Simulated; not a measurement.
# Ti2NO2 MXene monolayer in a perpendicular field, part 2 of 3

Aim: how the Ti2NO2 MXene monolayer screens a field along its normal, and what the field does to its bands. A positive field points along +c.

Plane-wave DFT, PBE-D4, built-in PAW (the session's first sound run).

So far. Step 2 (Relaxation): The lattice constant a goes from 3.029 to 2.982 Å.

## (3) Single point, field 0

A sawtooth potential applies the field, turning back in the middle of the vacuum. With the dipole correction the typed value is the field outside the slab. The induced dipole is small, so the SCF threshold is tight.

The cell differs from the one that the last finished run ended in (c 40.416 → 22.405 Å).

input.yaml

```yaml
crystal:
  lattice:
    - [2.9817264291, 0.0, 0.0]
    - [-1.4908632146, 2.5822508348, 0.0]
    - [0.0, 0.0, 22.4053476765]
  atoms:
    - { symbol: O, position: [0.3333333333, 0.6666666667, 0.4016898166] }
    - { symbol: Ti, position: [0.6666666667, 0.3333333333, 0.4437750819] }
    - { symbol: "N", position: [0.0, 0.0, 0.5] }
    - { symbol: Ti, position: [0.3333333333, 0.6666666667, 0.5562249181] }
    - { symbol: O, position: [0.6666666667, 0.3333333333, 0.5983101834] }
kpoints:
  mp_grid: { grid: [18, 18, 1] }
  band_path:
    path: [[0, 0, 0], [0.5, 0, 0], [0.33333333, 0.33333333, 0], [0, 0, 0]]
    npoints: 16
hamiltonian:
  xc: pbe
  dispersion: d4
scf:
  occupations: { method: fermi_dirac, width: 0.02585 }
  convergence: { dr2_threshold: 1.0e-10 }
efield:
  axis: 3
  dipole_correction: true
  ramp_position: 0.97
  ramp_width: 0.06
  amplitude: 0
output:
  dos: { projected: true, e_range: [-6, 5] }
  bader: true
  write_potential: true
  write_density: true
  volumetric_format: npy
  elf: true
```

On the command line:

```
$ dft run input.yaml --threads 4 --pin off --max-ram 6144MiB --backend cpu --events-out ev --progress --plain --runs-dir out
```

Numbers of over 12 decimals in the logs are rounded to 6 here.

What it wrote:

```text
[...]
Crystal: 5 atoms, lattice volume = 172.511 Å³
Basis set: ecut = 420 eV, 3291 PW (Γ)
Bands: 26, of which v1, the nominal top of the filled ones, is band 21 counted from 1 (20 counted from 0)
Symmetry: 6 space group operations
k-points: 37 of 324 (time reversal used)
[...]
SCF iter   1: F=—  HF=-6526.214898 eV  |F-HF|=—  |Δ(HF+E_count)|=         —  Δρ=4.71e-3  dr2=1.02e-1  ethr=1.77e-3  p=0.000 e·Å  D=8.28e-14 V/Å  ΔV_dip=-0.00 eV  dr2_dipole=6.87e-8  V_vac-E_F(+/−)=5.38/5.38 eV  ⟨swp⟩=7.2  Hψ=4735  notcnv=0
efield: sawtooth ramp at fractional position 0.9700 (set: `efield.ramp_position`, or a place that a band, a saddle search or an elastic batch's reference lends), width 0.0600; the density the first Hamiltonian is built on has a dipole p = 0.000 e·Å; the dipole correction subtracts the counter field D = 8.28e-14 V/Å, which shifts the + side's vacuum level by -0.00 eV against the − side's; the planar-averaged density in the ramp window peaks in size at 1.4e-6 e/Å³
[...]
SCF iter   2: F=—  HF=-6526.200797 eV  |F-HF|=—  |Δ(HF+E_count)|=   1.41e-2  Δρ=3.97e-3  dr2=2.81e-2  ethr=2.49e-4  p=-0.000 e·Å  D=-2.77e-5 V/Å  ΔV_dip=0.00 eV  dr2_dipole=3.99e-8  V_vac-E_F(+/−)=5.78/5.78 eV  ⟨swp⟩=3.0  Hψ=1961  notcnv=0  defer=29
[...]
SCF iter   9: F=-6526.196696 eV  HF=-6526.196696 eV  |F-HF|=2.09e-11  |Δ(HF+E_count)|=   1.64e-9  Δρ=1.29e-7  dr2=3.89e-11  ethr=1.00e-12  p=-0.000 e·Å  D=-7.14e-8 V/Å  ΔV_dip=0.00 eV  dr2_dipole=3.13e-12  V_vac-E_F(+/−)=5.75/5.75 eV  ⟨swp⟩=8.9  Hψ=3214  notcnv=0
SCF 1 converged in 9 iterations: F = -6526.196696 eV  dr2 = 3.89e-11
[...]
NSCF: frozen V_eff on 49 k-points
efield: sawtooth ramp at fractional position 0.9700 (kept from the solve that this one continues, or follows in the run), width 0.0600; the density the first Hamiltonian is built on has a dipole p = -0.000 e·Å; the dipole correction subtracts the counter field D = -7.14e-8 V/Å, which shifts the + side's vacuum level by +0.00 eV against the − side's; the planar-averaged density in the ramp window peaks in size at 3.3e-6 e/Å³
[...]
SCF converged after 9 iterations
Free energy (F): -6526.196696 eV
[...]
Internal energy: -6526.189303 eV  (E = F + TS)
E sigma→0 (E₀):  -6526.192999 eV
Entropy (-TS):   -0.007393 eV (-1.479 meV/atom)
Fermi energy:    -0.193381 eV
Dipole field:    D = 0.000002 V/Å  (p = 0.000002 e·Å, saw-weighted, corrected)
Work function:   Φ+ = 5.7451 eV   Φ− = 5.7452 eV
Levels:          The Fermi level and band energies are counted from a zero that moves with the ramp; work functions are not
[...]
--- Band table (eV; the first three rows and the last of 37) ---
  k-point 0: bands = [... 17 lower, -2.9857, -2.4712, -2.4712, -0.1692, -0.1692, 0.5969, 0.7826, 0.7826, ... 1 higher]
  k-point 1: bands = [... 17 lower, -2.9014, -2.7134, -2.5883, -0.1026, -0.0436, 0.4671, 0.7871, 0.9529, ... 1 higher]
  k-point 2: bands = [... 17 lower, -3.3174, -2.8632, -2.7355, -0.1048, 0.2355, 0.4769, 0.8299, 1.1712, ... 1 higher]
  k-point 36: bands = [... 17 lower, -4.6103, -3.9950, -3.9950, 0.3884, 0.7989, 0.7989, 1.6112, 1.7582, ... 1 higher]
--- Bader charges: 5 sites ---
  site symbol  charge [e]  shift [e]
     0      O     -1.1386     0.0020
     1     Ti      1.9941     0.0020
     2      N     -1.7111     0.0000
     3     Ti      1.9941     0.0020
     4      O     -1.1386     0.0020
  estimated error of the sums over rays = 6.4e-4 e
```

Run time: 14 s. Hardware: 4 threads of Intel Xeon Platinum 8488C (Sapphire Rapids), shared host; peak memory 0.59 GiB; 55 s of CPU time.

Reading the cycles: dr2 is the Hartree energy of the density residual (eV), the measure of convergence; HF is the Harris–Foulkes estimate of the energy, which meets the free energy F at convergence.

Numbers from this step:

```yaml
energy_at_zero_smearing: -6526.1930 eV
work_function_upper_face: 5.745 eV
dipole_along_the_normal: 2.37e-6 e·Å
```

Running mean over a fixed 2.5 Å (it still follows the layers) of the planar mean; the ramp of the sawtooth is left out. Table of electron's electrostatic potential energy less the Fermi level by z:

z (Å), electron's electrostatic potential energy less the Fermi level (eV) and a bar from the least value:
```
        3        5.7 ##############################
        4        5.7 ##############################
        5        5.7 ##############################
        6        5.7 ##############################
        7        5.5 ##############################
        8        1.5 ######################
        9       -5.9 #########
       10      -10.6 
       11      -10.3 #
       12      -10.8 
       13       -8.3 #####
       14       -1.5 #################
       15        4.7 ############################
       16        5.7 ##############################
       17        5.7 ##############################
       18        5.7 ##############################
       19        5.7 ##############################
```

The density of states has structure finer than the step of the table below, so its rows give means over 0.2 eV, whole bins alone (the curve runs from -6 to 1.64 eV). Peaks (eV: height): -5.75: 21.5, -5.70: 14.7, -5.26: 17.0, -5.15: 10.5, -4.54: 10.8, -3.33: 20.5, 1.06: 18.0.

The density of states by energy, zero at the Fermi level; means over each step:

```csv
energy (eV),density of states (states/eV a cell)
-5.8,6.93
-5.6,5.05
-5.4,4.75
-5.2,7.97
-5.0,4.01
-4.8,2.46
-4.6,6.27
-4.4,4.53
-4.2,3.25
-4.0,6.22
-3.8,3.38
-3.6,3.85
-3.4,6.08
-3.2,1.76
-3.0,1.27
-2.8,1.25
-2.6,1.74
-2.4,0.567
-2.2,0.00643
-2.0,0
-1.8,0
-1.6,0
-1.4,0
-1.2,0
-1.0,0
-0.8,0
-0.6,0
-0.4,0.836
-0.2,2.31
0.0,3.91
0.2,2.27
0.4,1.32
0.6,1.26
0.8,1.78
1.0,6.95
1.2,6.64
1.4,5.01
```

Projected DOS per atom over height of the atomic layer and energy from the Fermi level. Layers: O Ti N Ti O from below.

Ten even steps from '_' (0.00 states/eV) to '@' (3.34 states/eV), each cell a mean:
```
__**__**__
__@@__@@__
__::__::__
__..__..__
__--__--__
__::__::__
__________
__________
__________
__________
__________
__________
..__..__..
____..____
--__==__--
--__--__--
==..::..==
**..__..**
--..__..--
==::--::==
--::::::--
==::--::==
```
Columns: height of the atomic layer (Å) from 9 to 13.4 (not evenly spaced); rows upwards: energy from the Fermi level (eV) from -5.96 to 1.6.

Electronic bands along the path, in eV, zero at the Fermi level:

```csv
point,band 17,band 18,band 19,band 20,band 21,band 22,band 23,band 24
Γ,-4.97,-2.79,-2.28,-2.28,0.02,0.02,0.79,0.98
halfway,-4.76,-4.08,-3.35,-2.85,-0.17,0.89,1.12,1.60
M,-4.50,-4.48,-3.47,-3.35,-0.40,1.04,1.61,1.85
halfway,-4.51,-4.30,-3.94,-3.38,0.12,1.06,1.33,1.79
K,-4.42,-4.42,-3.80,-3.80,0.58,0.99,0.99,1.80
halfway,-4.54,-3.96,-3.90,-2.97,0.06,0.89,1.38,1.41
Γ,-4.97,-2.79,-2.28,-2.28,0.02,0.02,0.79,0.98
```

Electrostatic potential energy in the ca plane at fractional y = 0.333, with atoms of Ti and O within 0.2 Å of it. With pseudopotentials it is smooth inside the atoms' cores, unlike the true potential.

Ten even steps from '0' (-38 eV) to '9' (6 eV), each cell a mean:
```
99999999999999999874224788877657999999999999
99999999999999999851001588886101899999999999
99999999999999999850000478885000799999999999
99999999999999999861001588887203899999999999
99999999999999999975335788777768999999999999
99999999999999999987777887655789999999999999
99999999999999999988888887644689999999999999
99999999999999999987777887656789999999999999
```
Columns run along c (16.0 Å, from fractional 0.11 to 0.83 of the cell; values clipped at the 3rd and 97th percentile), rows up along a (3.0 Å). Atoms in or near the plane, at fractional coordinates: Ti at (0.44, 0.67), O at (0.60, 0.67).

ELF in the ca plane at fractional y = 0.333, with atoms of Ti and O within 0.2 Å of it. It is the smooth field of the valence electrons, not physical close to the nuclei.

Ten even steps from '0' (0.00) to '9' (0.82), each cell a mean:
```
00000000000000000012213552242115899631000000
00000000000000000000036465111148889952000000
00000000000000000000046136111159659962000000
00000000000000000000026564121148999852000000
00000000000000000013322432353114788631000000
00000000000000000136763114774111233100000000
00000000000000000147885226884121000000000000
00000000000000000135753113774111244200000000
```
Columns run along c (16.0 Å, from fractional 0.07 to 0.78 of the cell), rows up along a (3.0 Å). Atoms in or near the plane, at fractional coordinates: Ti at (0.44, 0.67), O at (0.60, 0.67).

Valence density in the ca plane at fractional y = 0.333, with atoms of Ti and O within 0.2 Å of it. It is the smooth field of the valence electrons, not physical close to the nuclei.

Ten steps, logarithmic in the rise over the least value, from '0' (0.00 × 1e0 e/Å³) to '9' (9.56 × 1e0 e/Å³), each cell a mean:
```
00000000000000000001235664322234554200000000
00000000000000000000148996322235886310000000
00000000000000000000158997321236897410000000
00000000000000000001147986322235786310000000
00000000000000000001234653332234553200000000
00000000000000000002333323333333321000000000
00000000000000000012343223444443211000000000
00000000000000000002333323333333321100000000
```
Columns run along c (16.0 Å, from fractional 0.07 to 0.78 of the cell), rows up along a (3.0 Å). Atoms in or near the plane, at fractional coordinates: Ti at (0.44, 0.67), O at (0.60, 0.67).

The work function of the upper face is 5.75 eV.

## (4) Atoms held, field 0.05 V/Å

input.yaml: that of step 3 with these lines changed.

```diff
@@ -27,6 +27,4 @@
   ramp_width: 0.06
-  amplitude: 0
+  amplitude: 0.05
 output:
-  dos: { projected: true, e_range: [-6, 5] }
-  bader: true
   write_potential: true
@@ -34,2 +32 @@
   volumetric_format: npy
-  elf: true
```

What it wrote:

```text
[...]
Crystal: 5 atoms, lattice volume = 172.511 Å³
Basis set: ecut = 420 eV, 3291 PW (Γ)
Bands: 26, of which v1, the nominal top of the filled ones, is band 21 counted from 1 (20 counted from 0)
Symmetry: 6 space group operations
k-points: 37 of 324 (time reversal used)
[...]
k-point 0: bands = [... 17 lower, -2.9857, -2.4713, -2.4713, -0.1692, -0.1692, 0.5968, 0.7826, 0.7826, ... 1 higher]
  k-point 1: bands = [... 17 lower, -2.9014, -2.7135, -2.5883, -0.1026, -0.0437, 0.4671, 0.7871, 0.9528, ... 1 higher]
  k-point 2: bands = [... 17 lower, -3.3175, -2.8633, -2.7355, -0.1049, 0.2354, 0.4769, 0.8298, 1.1712, ... 1 higher]
  k-point 36: bands = [... 17 lower, -4.6066, -3.9999, -3.9902, 0.3883, 0.7974, 0.8004, 1.6112, 1.7567, ... 1 higher]
[key lines of the parts left out:]
SCF converged after 13 iterations
Free energy (F): -6526.196986 eV
Fermi energy:    -0.193432 eV
Dipole field:    D = 0.012170 V/Å  (p = 0.011602 e·Å, saw-weighted, corrected)
```

It took 6.4 s on 4 threads; peak memory 0.57 GiB.

The dipole is 0.0116 e·Å.

## (5) Single point, field -0.05 V/Å

input.yaml: that of step 4 with these lines changed.

```diff
@@ -27,3 +27,3 @@
   ramp_width: 0.06
-  amplitude: 0.05
+  amplitude: -0.05
 output:
```

What it wrote:

```text
[...]
Crystal: 5 atoms, lattice volume = 172.511 Å³
Basis set: ecut = 420 eV, 3291 PW (Γ)
Bands: 26, of which v1, the nominal top of the filled ones, is band 21 counted from 1 (20 counted from 0)
Symmetry: 6 space group operations
k-points: 37 of 324 (time reversal used)
[...]
k-point 0: bands = [... 17 lower, -2.9857, -2.4713, -2.4713, -0.1692, -0.1692, 0.5968, 0.7826, 0.7826, ... 1 higher]
  k-point 1: bands = [... 17 lower, -2.9014, -2.7135, -2.5883, -0.1026, -0.0437, 0.4671, 0.7871, 0.9528, ... 1 higher]
  k-point 2: bands = [... 17 lower, -3.3175, -2.8633, -2.7355, -0.1049, 0.2354, 0.4769, 0.8298, 1.1712, ... 1 higher]
  k-point 36: bands = [... 17 lower, -4.6066, -3.9999, -3.9902, 0.3883, 0.7974, 0.8004, 1.6112, 1.7567, ... 1 higher]
[key lines of the parts left out:]
SCF converged after 13 iterations
Free energy (F): -6526.196986 eV
Fermi energy:    -0.193432 eV
Dipole field:    D = -0.012168 V/Å  (p = -0.011601 e·Å, saw-weighted, corrected)
```

Wall time 6.6 s (4 threads); peak memory 0.57 GiB; 25 s of CPU time.

The dipole is -0.0116 e·Å.

## (6) Atoms held, field 0.1 V/Å

input.yaml: that of step 5 with these lines changed.

```diff
@@ -27,3 +27,3 @@
   ramp_width: 0.06
-  amplitude: -0.05
+  amplitude: 0.1
 output:
```

What it wrote:

```text
[...]
Crystal: 5 atoms, lattice volume = 172.511 Å³
Basis set: ecut = 420 eV, 3291 PW (Γ)
Bands: 26, of which v1, the nominal top of the filled ones, is band 21 counted from 1 (20 counted from 0)
Symmetry: 6 space group operations
k-points: 37 of 324 (time reversal used)
[...]
k-point 0: bands = [... 17 lower, -2.9858, -2.4714, -2.4714, -0.1694, -0.1694, 0.5966, 0.7824, 0.7824, ... 1 higher]
  k-point 1: bands = [... 17 lower, -2.9015, -2.7136, -2.5885, -0.1028, -0.0438, 0.4669, 0.7869, 0.9526, ... 1 higher]
  k-point 2: bands = [... 17 lower, -3.3176, -2.8634, -2.7357, -0.1050, 0.2353, 0.4767, 0.8297, 1.1710, ... 1 higher]
  k-point 36: bands = [... 17 lower, -4.6031, -4.0047, -3.9854, 0.3882, 0.7957, 0.8018, 1.6110, 1.7551, ... 1 higher]
[key lines of the parts left out:]
SCF converged after 13 iterations
Free energy (F): -6526.197856 eV
Fermi energy:    -0.193591 eV
Dipole field:    D = 0.024340 V/Å  (p = 0.023205 e·Å, saw-weighted, corrected)
```

Run time: 6.7 s. Hardware: 4 threads; peak memory 0.56 GiB.

The dipole is 0.0232 e·Å.

## (7) Atoms held, field 0.2 V/Å

input.yaml: that of step 6 with these lines changed.

```diff
@@ -27,3 +27,3 @@
   ramp_width: 0.06
-  amplitude: 0.1
+  amplitude: 0.2
 output:
```

What it wrote:

```text
[...]
Crystal: 5 atoms, lattice volume = 172.511 Å³
Basis set: ecut = 420 eV, 3291 PW (Γ)
Bands: 26, of which v1, the nominal top of the filled ones, is band 21 counted from 1 (20 counted from 0)
Symmetry: 6 space group operations
k-points: 37 of 324 (time reversal used)
[...]
k-point 0: bands = [... 17 lower, -2.9864, -2.4720, -2.4720, -0.1700, -0.1700, 0.5959, 0.7818, 0.7818, ... 1 higher]
  k-point 1: bands = [... 17 lower, -2.9021, -2.7142, -2.5891, -0.1034, -0.0444, 0.4663, 0.7864, 0.9520, ... 1 higher]
  k-point 2: bands = [... 17 lower, -3.3182, -2.8640, -2.7362, -0.1057, 0.2346, 0.4761, 0.8291, 1.1703, ... 1 higher]
  k-point 36: bands = [... 17 lower, -4.5967, -4.0145, -3.9758, 0.3875, 0.7921, 0.8042, 1.6104, 1.7516, ... 1 higher]
[key lines of the parts left out:]
SCF converged after 13 iterations
Free energy (F): -6526.201338 eV
Fermi energy:    -0.194223 eV
Dipole field:    D = 0.048688 V/Å  (p = 0.046417 e·Å, saw-weighted, corrected)
```

It took 6.7 s on 4 threads; peak memory 0.56 GiB.

The dipole is 0.0464 e·Å.

## (8) Single point, field 0.3 V/Å

input.yaml: that of step 7 with these lines changed.

```diff
@@ -27,4 +27,6 @@
   ramp_width: 0.06
-  amplitude: 0.2
+  amplitude: 0.3
 output:
+  dos: { projected: true, e_range: [-6, 5] }
+  bader: true
   write_potential: true
@@ -32 +34,2 @@
   volumetric_format: npy
+  elf: true
```

What it wrote:

```text
[...]
Crystal: 5 atoms, lattice volume = 172.511 Å³
Basis set: ecut = 420 eV, 3291 PW (Γ)
Bands: 26, of which v1, the nominal top of the filled ones, is band 21 counted from 1 (20 counted from 0)
Symmetry: 6 space group operations
k-points: 37 of 324 (time reversal used)
[...]
k-point 36: bands = [... 17 lower, -4.5912, -4.0242, -3.9664, 0.3865, 0.7880, 0.8062, 1.6095, 1.7477, ... 1 higher]
--- Bader charges: 5 sites ---
  site symbol  charge [e]  shift [e]
     0      O     -1.1479     0.0020
     1     Ti      1.9911     0.0020
     2      N     -1.7111     0.0000
     3     Ti      1.9971     0.0020
     4      O     -1.1292     0.0020
  estimated error of the sums over rays = 6.4e-4 e
[key lines of the parts left out:]
SCF converged after 13 iterations
Free energy (F): -6526.207140 eV
Fermi energy:    -0.195279 eV
Dipole field:    D = 0.073039 V/Å  (p = 0.069633 e·Å, saw-weighted, corrected)
```

Elapsed: 15 s, on 4 threads; peak memory 0.57 GiB; 59 s of CPU time.

The dipole is 0.0696 e·Å.

## (9) Response, atoms held

This step: plane-wave DFT, PBE-D4, built-in PAW; response to a field along the normal, atoms held.

The dipoles give the slope, and the difference of two potentials shows where the field is screened.

Numbers from this step:

```
equivalent conductor thickness p/(ε₀AE) : 5.453 Å
distance between the outer atoms        : 4.405 Å
```

Dipole of the cell against applied field:

```csv
applied field (V/Å),dipole of the cell (e·Å)
-0.050,-0.0116
0.000,2.4e-6
0.050,0.0116
0.100,0.0232
0.200,0.0464
0.300,0.0696
```

Local field over the applied field, running mean. From the potentials at -0.05 and 0.05 V/Å; running mean over 2.5 Å. The local field over applied field by z:

```csv
z (Å),local field over applied field
4.03,1.000
4.48,1.000
4.78,1.000
5.23,0.999
5.53,0.998
5.97,0.994
6.42,0.980
6.72,0.960
7.17,0.895
7.47,0.823
7.92,0.687
8.36,0.528
8.66,0.421
9.11,0.272
9.41,0.187
9.86,0.0950
10.31,0.0462
10.61,0.0308
11.05,0.0275
11.35,0.0275
11.80,0.0308
12.10,0.0462
12.55,0.0951
13.00,0.187
13.29,0.272
13.74,0.421
14.04,0.528
14.49,0.687
14.94,0.823
15.24,0.895
15.68,0.960
15.98,0.980
16.43,0.994
16.88,0.998
17.18,0.999
17.63,1.000
17.92,1.000
18.37,1.000
```

Electrons, planar mean, per unit field. The induced electron density by z:

```csv
z (Å),induced electron density (e/Å³ per V/Å)
4.5,3.9e-7
5.0,1.6e-6
5.5,6.2e-6
6.0,2.4e-5
6.5,9.4e-5
7.0,3.3e-4
7.5,0.00105
8.0,0.00275
8.5,0.00372
9.0,0.00164
9.5,7.8e-4
10.0,-3.7e-5
10.5,5.5e-4
11.0,9.0e-5
11.5,-2.1e-4
12.0,-4.0e-4
12.5,5.7e-6
13.0,-0.00127
13.5,-0.00171
14.0,-0.00385
14.5,-0.00235
15.0,-8.6e-4
15.5,-2.6e-4
16.0,-7.2e-5
16.5,-1.9e-5
17.0,-4.7e-6
17.5,-1.2e-6
18.0,-3.1e-7
```

By hand: between -0.05 and 0.05 V/Å the dipole changes by 0.02320 e·Å, a slope of 0.2320 e·Å²/V. A perfect conductor of thickness t has p = ε₀AEt, so t = 180.95 × 0.2320 / 7.700 = 5.45 Å (e/ε₀ = 180.95 V·Å, A in Å²).

The induced dipole is that of a conductor 5.45 Å thick.

(Part 2 of 3 ends here.)

[Logs are printed without paths, hosts, clocks, repeated set-up lines and the standing remarks that a program may print on its own settings, such as how far it seeks lower states.]

[Hosts, paths, dates, database ids (printed as entryN), source tags and the programs' standing remarks are cut or masked in the printed files.]

[Maps of the electrostatic potential energy from the program leave out the sawtooth potential of an applied field or a dipole correction, so their vacuum need not be flat; planar profiles and work functions include it.]
